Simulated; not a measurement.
# The stack of 1T-PtSe2 under 1T-CaCl2, shifted by a third of the diagonal between two gates

Aim: screening and gap of the neutral stack of 1T-PtSe2 under 1T-CaCl2, shifted by a third of the diagonal between oppositely charged gates.

Program: an electronic-structure code. Level of theory: plane-wave DFT, PBE-D3(BJ), built-in PAW, in the first sound run; inputs show where later runs differ. Results are calculated unless marked as measured.

**1. The starting structure**

The cell holds 6 atoms: 2 Se, 1 Pt, 2 Cl and 1 Ca. Its edges and angles: a = 3.756 Å, b = 3.756 Å, c = 26.615 Å, α = 90.0°, β = 90.0°, γ = 120.0°. Regions: layer 1: 1T-PtSe2, 3 atoms (2 Se and 1 Pt); layer 2: 1T-CaCl2, 3 atoms (2 Cl and 1 Ca). Vacuum lies along c.

**2. Relaxing the slab**

The starting cell is a guess, so the in-plane lattice and the atoms are relaxed first, with the slab cut off from its images along the normal. The program lengthens the vector along the normal by itself, so c and the volume that it reports differ from the typed ones.

The input, input.yaml:

```yaml
crystal:
  lattice:
    - [3.756226, 0.0, 0.0]
    - [-1.878113, 3.2529871384, 0.0]
    - [0.0, 0.0, 26.615031957]
  atoms:
    - { symbol: Se, position: [0.6666666667, 0.3333333333, 0.3381547696] }
    - { symbol: Pt, position: [0.0, 0.0, 0.380756969] }
    - { symbol: Se, position: [0.3333333333, 0.6666666667, 0.4233591684] }
    - { symbol: Cl, position: [0.0, 0.0, 0.5398347001] }
    - { symbol: Ca, position: [0.3333333333, 0.6666666667, 0.6008399653] }
    - { symbol: Cl, position: [0.6666666667, 0.3333333333, 0.6618452304] }
  periodic: [true, true, false]
kpoints:
  mp_grid: { grid: [12, 12, 1] }
hamiltonian:
  xc: pbe
  dispersion: d3bj
scf:
  occupations: { method: fermi_dirac, width: 0.05 }
  convergence: { dr2_threshold: 1.0e-09 }
relax:
  f_tol: 0.004
  max_steps: 90
  cell: {}
output:
  write_potential: true
  write_density: true
  volumetric_format: npy
```

Launch:

```bash
> dft run input.yaml --threads 4 --pin off --max-ram 6144MiB --backend cpu --events-out ev --progress --plain --runs-dir out
```

Numbers of over 12 decimals in the logs are rounded to 6 here.

The log of the run:

```text
Warning: crystal.periodic: the lattice vector that does not repeat stood 0.000° off the slab's normal, 26.615 Å along it as the deck builds it. The run solves the slab on a vector along the normal, 41.030 Å long, with every atom where it was (on the deck's vector they left 18.00 Å outside them, and the widest stretch free of ions among them is 3.10 Å). A fractional position that the run reports is one of the run's ce [...]
Warning: relax.cell: scf.convergence.dr2_threshold = 1e-9 eV is looser than the 1.73150471331e-10 eV advised for a relaxation that steers and ends on the stress (1e-10 eV for each atom of the cell: 6, times the square of relax.cell.stress_2d_tol = 0.05 N/m over 18.6 Å (the atoms' height at the walk's start and 5 Å past either face), 2.686e-2 GPa, over a crystal's default 0.05). What an SCF threshold leaves in a stress goes as its square root, and in the free energy as the threshold itself, and one threshold admits the most on a small cell: [figures from the program's tests cut] Set scf.convergence.dr2_threshold to 1.73150471331e-10 eV or tighter. [rest of the remark cut]
crystal.periodic: the lattice vector that does not repeat stood 0.000° off the slab's normal, 26.615 Å along it as the deck builds it. The run solves the slab on a vector along the normal, 41.030 Å long, with every atom where it was (on the deck's vector they left 18.00 Å outside them, and the widest stretch free of ions among them is 3.10 Å). A fractional position that the run reports is one of the run's cell, which [...]
Engine: dft, aarch64-unknown-linux-gnu
Pseudopotentials: kind: paw
Pseudopotential: Se, paw, valence charge 16, recommended cutoff 420 eV (normal), Se.paw
Pseudopotential: Pt, paw, valence charge 18, recommended cutoff 420 eV (normal), Pt.paw
Pseudopotential: Cl, paw, valence charge 7, recommended cutoff 420 eV (normal), Cl.paw
Pseudopotential: Ca, paw, valence charge 10, recommended cutoff 420 eV (normal), Ca.paw
Functional definition: PBE
  parameter kappa = 0.804
  parameter beta = 0.066725
  exchange = pbe_x(kappa = kappa, mu = beta*pi^2/3)
  correlation = pbe_c(beta = beta)
Crystal: 6 atoms, lattice volume = 501.344 Å³
Basis set: ecut = 420 eV, 9809 PW (Γ), exchange–correlation on 54×54×576 points (8 copies of the dense FFT grid, shifted against one another)
Bands: 45, of which v1, the nominal top of the filled ones, is band 37 counted from 1 (36 counted from 0)
Symmetry: 6 space group operations
Space group: P3m1 (ITA 156), of the structure as read, at distance tolerance 7.9e-5 Å
k-points: 19 of 144 (time reversal used)
Non-local potential: Se, projectors of the file, l = 0: 2, l = 1: 2, l = 2: 3, l = 3: 1
Non-local potential: Pt, projectors of the file, l = 0: 3, l = 1: 2, l = 2: 2, l = 3: 1
Non-local potential: Cl, projectors of the file, l = 0: 2, l = 1: 2, l = 2: 2
Non-local potential: Ca, projectors of the file, l = 0: 3, l = 1: 2, l = 2: 2
PAW form: soft (Blöchl's): semilocal exchange-correlation on the pseudo side does not see the compensation charge
PAW one-centre angular grid: Se, 590 points (default); XC on 64 Gauss nodes
PAW one-centre angular grid: Pt, 590 points (default); XC on 64 Gauss nodes
PAW one-centre angular grid: Cl, 110 points (default); XC on 64 Gauss nodes
PAW one-centre angular grid: Ca, 110 points (default); XC on 64 Gauss nodes
Initial density: superposition of atomic densities (neutral atoms: chi_scale 0, normalization atom), corrected by the library's trained network
Initial wavefunctions: pseudopotential atomic-orbital guess
Functional: x = pbe(κ = 0.804, μ = 0.219515), c = pbe(β = 0.066725)
SCF iter   1: F=—  HF=-27446.419153 eV  |F-HF|=—  |Δ(HF+E_count)|=         —  Δρ=1.33e-3  dr2=4.12e-2  ethr=1.77e-3  ⟨swp⟩=22.7  Hψ=6875  notcnv=0  defer=11
preconditioner: auto → Resta (q_TF=auto, 1.983 Å⁻¹)  ε∞=2.1  [insulator: Δε(μ)=1.161 eV  Ē_g=9.951 eV  σ=0.050 eV  W_gap=1.00  n_scr=54 (ndim 8)  ℏωp=10.2 eV  f_vac=0.709  D(μ)=0.00/eV (n_scr^D=0)  ε∞_Penn≈2.1  vacuum switching on, ρ_ref=7.2e-3 e/Å³]
SCF iter   2: F=—  HF=-27446.421194 eV  |F-HF|=—  |Δ(HF+E_count)|=   2.04e-3  Δρ=1.21e-3  dr2=4.27e-2  ethr=5.57e-5  ⟨swp⟩=3.7  Hψ=2316  notcnv=0  defer=34
SCF iter   3: F=—  HF=-27446.417945 eV  |F-HF|=—  |Δ(HF+E_count)|=   3.25e-3  Δρ=6.33e-4  dr2=1.47e-2  ethr=5.57e-5  ⟨swp⟩=3.0  Hψ=1349  notcnv=0  defer=34
SCF iter   4: F=—  HF=-27446.416458 eV  |F-HF|=—  |Δ(HF+E_count)|=   1.49e-3  Δρ=2.59e-4  dr2=1.73e-3  ethr=1.99e-5  ⟨swp⟩=2.7  Hψ=1246  notcnv=0  defer=34
SCF iter   5: F=—  HF=-27446.416288 eV  |F-HF|=—  |Δ(HF+E_count)|=   1.70e-4  Δρ=9.90e-5  dr2=1.34e-4  ethr=2.34e-6  ⟨swp⟩=2.6  Hψ=1287  notcnv=0  defer=34
SCF iter   6: F=—  HF=-27446.416305 eV  |F-HF|=—  |Δ(HF+E_count)|=   1.74e-5  Δρ=5.26e-5  dr2=1.92e-5  ethr=1.82e-7  ⟨swp⟩=3.1  Hψ=1688  notcnv=0  defer=34
SCF iter   7: F=—  HF=-27446.416286 eV  |F-HF|=—  |Δ(HF+E_count)|=   1.91e-5  Δρ=1.78e-5  dr2=1.50e-6  ethr=2.60e-8  ⟨swp⟩=2.9  Hψ=1460  notcnv=0  defer=34
SCF iter   8: F=—  HF=-27446.416497 eV  |F-HF|=—  |Δ(HF+E_count)|=   2.11e-4  Δρ=4.73e-6  dr2=1.22e-7  ethr=2.02e-9  ⟨swp⟩=3.1  Hψ=1724  notcnv=0  defer=34
SCF iter   9: F=—  HF=-27446.416497 eV  |F-HF|=—  |Δ(HF+E_count)|=   2.84e-8  Δρ=1.62e-6  dr2=9.70e-9  ethr=1.65e-10  ⟨swp⟩=3.2  Hψ=1738  notcnv=0  defer=34
SCF iter  10: F=—  HF=-27446.416497 eV  |F-HF|=—  |Δ(HF+E_count)|=   1.34e-8  Δρ=4.88e-7  dr2=1.47e-9  ethr=1.31e-11  ⟨swp⟩=3.3  Hψ=1751  notcnv=0  defer=34
SCF iter  11: F=-27446.416497 eV  HF=-27446.416497 eV  |F-HF|=2.40e-10  |Δ(HF+E_count)|=   1.70e-9  Δρ=1.50e-7  dr2=8.71e-11  ethr=1.35e-12  ⟨swp⟩=11.1  Hψ=5828  notcnv=0
SCF 1 converged in 11 iterations: F = -27446.416497 eV  dr2 = 8.71e-11
  greatest PAW one-centre occupation: 1.000 electrons in one spin orbital (limit 2), on the Pt atom at site 1 (counted from 0), in its partial waves of l = 0
relax step   1: F+E_penalty+E_count = -27446.41649671 eV  Δ(F+E_penalty+E_count) = +0.000e0 eV  max|allowed force component| = 2.061e0 eV/Å  Δτ_max = 0.0000 Å  P = +7.535 N/m  Ω = 501.344 Å³  fix = [c, alpha, beta]  reactions: c +0.000 N/m  (11 SCF iters, accepted)
Crystal: 6 atoms, lattice volume = 509.060 Å³
Basis set: ecut = 420 eV, 9977 PW (Γ), exchange–correlation on 54×54×576 points (8 copies of the dense FFT grid, shifted against one another)
Initial density: handed on by an earlier stage of this run
Initial wavefunctions: those handed on with the density
iter 1 solved again at ethr=1.23e-4 eV; its pass at ethr=3.10e-3 eV (dr2=9.11e-2 eV) is discarded
[...]
SCF iter  11: F=-27446.771054 eV  HF=-27446.771054 eV  |F-HF|=3.35e-10  |Δ(HF+E_count)|=   6.47e-9  Δρ=1.75e-7  dr2=2.42e-10  ethr=1.35e-12  ⟨swp⟩=11.2  Hψ=6118  notcnv=0
SCF 3 converged in 11 iterations: F = -27446.771054 eV  dr2 = 2.42e-10
relax step   3: F+E_penalty+E_count = -27446.77105408 eV  Δ(F+E_penalty+E_count) = -3.054e-2 eV  max|allowed force component| = 1.501e-1 eV/Å  Δτ_max = 0.1357 Å  P = -0.022 N/m  Ω = 518.382 Å³  energy of the carried Pulay correction = -5.247e-4 eV  fix = [c, alpha, beta]  reactions: c -0.000 N/m  (11 SCF iters, accepted)
[...]
relax step   4: F+E_penalty+E_count = -27446.77517274 eV  Δ(F+E_penalty+E_count) = -4.119e-3 eV  max|allowed force component| = 8.668e-2 eV/Å  Δτ_max = 0.0364 Å  P = -0.050 N/m  Ω = 518.378 Å³  energy of the carried Pulay correction = -5.246e-4 eV  fix = [c, alpha, beta]  reactions: c -0.000 N/m  (10 SCF iters, accepted)
[...]
relax step   5: F+E_penalty+E_count = -27446.77787746 eV  Δ(F+E_penalty+E_count) = -2.705e-3 eV  max|allowed force component| = 2.416e-2 eV/Å  Δτ_max = 0.0793 Å  P = -0.028 N/m  Ω = 517.942 Å³  energy of the carried Pulay correction = -5.114e-4 eV  fix = [c, alpha, beta]  reactions: c -0.000 N/m  (11 SCF iters, accepted)
[...]
relax step   6: F+E_penalty+E_count = -27446.77807099 eV  Δ(F+E_penalty+E_count) = -1.935e-4 eV  max|allowed force component| = 6.296e-3 eV/Å  Δτ_max = 0.0184 Å  P = -0.020 N/m  Ω = 517.833 Å³  energy of the carried Pulay correction = -5.081e-4 eV  fix = [c, alpha, beta]  reactions: c -0.000 N/m  (9 SCF iters, accepted)
[...]
relax step   7: F+E_penalty+E_count = -27446.77807994 eV  Δ(F+E_penalty+E_count) = -8.948e-6 eV  max|allowed force component| = 3.103e-3 eV/Å  Δτ_max = 0.0024 Å  P = -0.008 N/m  Ω = 517.780 Å³  energy of the carried Pulay correction = -5.065e-4 eV  fix = [c, alpha, beta]  reactions: c -0.000 N/m  (8 SCF iters, accepted)
Initial wavefunctions: pseudopotential atomic-orbital guess (no wavefunctions were taken with the density)
iter 1 solved again at ethr=1.60e-6 eV; its pass at ethr=3.10e-3 eV (dr2=1.18e-3 eV) is discarded
SCF iter   1: F=—  HF=-27446.766893 eV  |F-HF|=—  |Δ(HF+E_count)|=         —  Δρ=2.20e-4  dr2=8.06e-6  ethr=1.60e-6  ⟨swp⟩=4.8  Hψ=9681  notcnv=0
preconditioner: auto → Resta (q_TF=auto, 1.973 Å⁻¹)  ε∞=2.1  [insulator: Δε(μ)=1.288 eV  Ē_g=9.582 eV  σ=0.050 eV  W_gap=1.00  n_scr=66 (ndim 8)  ℏωp=10.1 eV  f_vac=0.710  D(μ)=0.00/eV (n_scr^D=0)  ε∞_Penn≈2.1  vacuum switching on, ρ_ref=6.7e-3 e/Å³]
SCF iter   2: F=—  HF=-27446.774364 eV  |F-HF|=—  |Δ(HF+E_count)|=   7.47e-3  Δρ=1.10e-4  dr2=6.51e-6  ethr=1.09e-8  ⟨swp⟩=4.2  Hψ=2179  notcnv=0
SCF iter   3: F=—  HF=-27446.777354 eV  |F-HF|=—  |Δ(HF+E_count)|=   2.99e-3  Δρ=5.50e-5  dr2=2.42e-5  ethr=8.80e-9  ⟨swp⟩=3.2  Hψ=1366  notcnv=0  recentre
SCF iter   4: F=—  HF=-27446.778218 eV  |F-HF|=—  |Δ(HF+E_count)|=   8.64e-4  Δρ=2.13e-5  dr2=3.76e-7  ethr=8.80e-9  ⟨swp⟩=2.9  Hψ=1210  notcnv=0
SCF iter   5: F=—  HF=-27446.778521 eV  |F-HF|=—  |Δ(HF+E_count)|=   3.03e-4  Δρ=4.67e-6  dr2=1.45e-7  ethr=5.08e-10  ⟨swp⟩=3.2  Hψ=1541  notcnv=0
SCF iter   6: F=—  HF=-27446.778535 eV  |F-HF|=—  |Δ(HF+E_count)|=   1.40e-5  Δρ=1.32e-6  dr2=1.01e-8  ethr=1.95e-10  ⟨swp⟩=2.6  Hψ=1204  notcnv=0
SCF iter   7: F=—  HF=-27446.778537 eV  |F-HF|=—  |Δ(HF+E_count)|=   2.21e-6  Δρ=3.95e-7  dr2=1.05e-9  ethr=1.37e-11  ⟨swp⟩=3.3  Hψ=1790  notcnv=0
SCF iter   8: F=-27446.778537 eV  HF=-27446.778537 eV  |F-HF|=2.39e-8  |Δ(HF+E_count)|=   2.39e-7  Δρ=1.19e-7  dr2=7.56e-11  ethr=1.35e-12  ⟨swp⟩=24.4  Hψ=6483  notcnv=0
SCF 8 converged in 8 iterations: F = -27446.778537 eV  dr2 = 7.56e-11
relax step   8: F+E_penalty+E_count = -27446.77853722 eV  Δ(F+E_penalty+E_count) = -4.573e-4 eV  max|allowed force component| = 3.087e-3 eV/Å  Δτ_max = 0.0000 Å  P = -0.011 N/m  Ω = 517.780 Å³  fix = [c, alpha, beta]  reactions: c -0.000 N/m  stress off target by 1.09e-2 N/m on what of the cell is left free  SCF on the basis re-selected at this cell (its energy is not comparable with the rows above)  (8 SCF iters)
basis re-selected at this cell: Δ(F+E_penalty+E_count) = -4.573e-4 eV, ΔP = -0.003 N/m vs the last step (what re-selecting the basis moved, of the pressure what is left beyond the Pulay correction that the steps carried, after the strain that the cell walked since its last selection, with what the two solves' SCF thresholds leave and, on support functions, any second-order correction that the steps lacked; it is no m [...]
WARN: The output density's exchange-correlation potential varies sharply where the density is thin. Do not read a vacuum level from v_tot or v_xc, or from such a field of the output density. On a cell that repeats whose density bears no net charge and no dipole along the vacuum's axis use v_es (v_loc + v_h of the components); under efield.dipole_correction with no amplitude use v_es + v_field, which holds any externa [...]
SCF converged after 8 iterations
Free energy (F): -27446.778537 eV
Harris-Foulkes:  -27446.778537 eV  (|F-HF|=2.39e-8)
Internal energy: -27446.778537 eV  (E = F + TS)
E sigma→0 (E₀):  -27446.778537 eV
Entropy (-TS):   -0.000001 eV (-0.000 meV/atom)
Fermi energy:    -4.971134 eV
--- Per-component energies (eV) ---
  E_band       = -2296.334581
  E_kinetic    = 1475.376036
  E_local      = -281373.118222  (includes V_loc(G=0)·N_el)
  E_nonlocal   = -870.124237
  E_hartree    = 139649.413410
  E_xc         = -822.735087
  E_vxc        = -915.751405  (∫ρ·V_xc dr)
  E_paw        = -15454.864995  (= ΣΔE_a)
  E_vpaw       = 88.457936  (= ΣTr[D̂ρ^β])
  E_aug_tail   = -0.000821  (compensation charges beyond the density's cutoff)
  E_ewald      = 129950.882204
  E_disp       = -1.606824  (pairwise vdW)
  E_smearing   = -0.000001  (= −TS)
  E_closure    = 0.000000  (closes the sum)
  Σ components = -27446.778537   (vs F -27446.778537, Δ=0.00e0)
--- Forces (eV/Å), atoms counted from 1 ---
  atom   1  Se     0.00000000     0.00000000     0.00208138
  atom   2  Pt    -0.00000000    -0.00000000    -0.00308779
  atom   3  Se     0.00000000    -0.00000000     0.00118171
  atom   4  Cl     0.00000000     0.00000000     0.00031903
  atom   5  Ca    -0.00000000     0.00000000    -0.00041705
  atom   6  Cl     0.00000000    -0.00000000    -0.00007988
  max |Σ_I F_I| component: 2.60e-6 eV/Å
--- 2D stress c σ (N/m, compression-positive) ---
       -0.010918       0.000000       0.000000
       -0.000000      -0.010918       0.000000
        0.000000       0.000000      -0.000000
  P = ½ c Tr σ = -0.0109 N/m
--- Band table (eV; the first three rows and the last of 19) ---
  k-point 0: bands = [... 33 lower, -6.7889, -6.0745, -5.8633, -5.8633, -2.8679, -2.8679, -1.7241, -1.7241, ... 4 higher]
  k-point 1: bands = [... 33 lower, -7.0954, -5.9761, -5.8658, -5.8100, -3.3199, -2.9718, -1.8531, -1.6462, ... 4 higher]
  k-point 2: bands = [... 33 lower, -7.5851, -5.9508, -5.9245, -5.7027, -4.0896, -3.1554, -2.1305, -1.5174, ... 4 higher]
  k-point 18: bands = [... 33 lower, -8.1780, -7.6816, -6.7189, -6.7101, -3.9415, -3.9354, -1.4192, -1.4148, ... 4 higher]
  the weakly bound empty levels are not read free of the cell's end (no_gap_told)
--- Relaxed structure (7 steps of the walk, 7 accepted, 1 SCFs on fresh bases) ---
  F+E_penalty+E_count = -27446.77853722 eV   max|allowed force component| = 3.087e-3 eV/Å   (the final SCF, on the basis selected at the relaxed cell)
  cell:  # Å, volume = 517.7802 Å³
    - [3.817300, 2.260190521096109e-18, 0]
    - [-1.908650, 3.305879, 0]
    - [0, 0, 41.030064]
  atoms:
    - { symbol: Se, position: [0.666667, 0.333333, 0.216607] }
    - { symbol: Pt, position: [5.377728615554387e-19, 0, 0.247430] }
    - { symbol: Se, position: [0.333333, 0.666667, 0.278085] }
    - { symbol: Cl, position: [2.139095752321254e-18, 0, 0.351939] }
    - { symbol: Ca, position: [0.333333, 0.666667, 0.389277] }
    - { symbol: Cl, position: [0.666667, 0.333333, 0.426864] }
```

Run time: 1.9 min. Hardware: 4 threads of Arm Neoverse V1, shared host; peak memory 1.1 GiB; 7.1 min of CPU time.

The steps of the relaxation:

```
step  energy less that of the first step (eV)  largest force component (eV/Å)  volume (Å³)
   1                                   0.0000                          2.0612       501.34
   2                                  -0.3240                          0.5916       509.06
   3                                  -0.3546                          0.1501       518.38
   4                                  -0.3587                          0.0867       518.38
   5                                  -0.3614                          0.0242       517.94
   6                                  -0.3616                          0.0063       517.83
   7                                  -0.3616                          0.0031       517.78
  8*                                  -0.3620                          0.0031       517.78
```

Relaxation steps marked * repeat the geometry before them on a plane-wave basis chosen anew for their cell, so energy and pressure can jump there.

The run keeps the 6 symmetry operations that it works with, so distortions that break them were not tested.

```
cell as run  before  after  change
      a (Å)   3.756  3.817  +1.6 %
      b (Å)   3.756  3.817  +1.6 %
```

The atoms that moved most (Å, along periodic axes as changes of fractional coordinates times the final cell, across vacuum about the mean position):

```
atom     dx     dy      dz  length
 Se3  0.000  0.000   0.142   0.142
 Se1  0.000  0.000  -0.113   0.113
 Cl6  0.000  0.000  -0.101   0.101
 Cl4  0.000  0.000   0.072   0.072
 Ca5  0.000  0.000  -0.019   0.019
 Pt2  0.000  0.000   0.018   0.018
```

The relaxed structure:

```cif
data_structure
_symmetry_space_group_name_H-M 'P 1'
_symmetry_Int_Tables_number 1
_cell_length_a 3.8173
_cell_length_b 3.8173
_cell_length_c 41.0301
_cell_angle_alpha 90.000
_cell_angle_beta 90.000
_cell_angle_gamma 120.000
_cell_volume 517.78
loop_
_atom_site_label
_atom_site_type_symbol
_atom_site_fract_x
_atom_site_fract_y
_atom_site_fract_z
_atom_site_occupancy
Se1 Se 0.66667 0.33333 0.21661 1
Pt2 Pt 0.00000 0.00000 0.24743 1
Se3 Se 0.33333 0.66667 0.27808 1
Cl4 Cl 0.00000 0.00000 0.35194 1
Ca5 Ca 0.33333 0.66667 0.38928 1
Cl6 Cl 0.66667 0.33333 0.42686 1
```

The lattice constant a goes from 3.756 to 3.817 Å.

[end of part 1 of 3]

[Logs are printed without paths, hosts, clocks, repeated set-up lines and the standing remarks that a program may print on its own settings, such as how far it seeks lower states.]

[Hosts, paths, dates, database ids (printed as entryN), source tags and the programs' standing remarks are cut or masked in the printed files.]

[Maps of the electrostatic potential energy from the program leave out the sawtooth potential of an applied field or a dipole correction, so their vacuum need not be flat; planar profiles and work functions include it.]
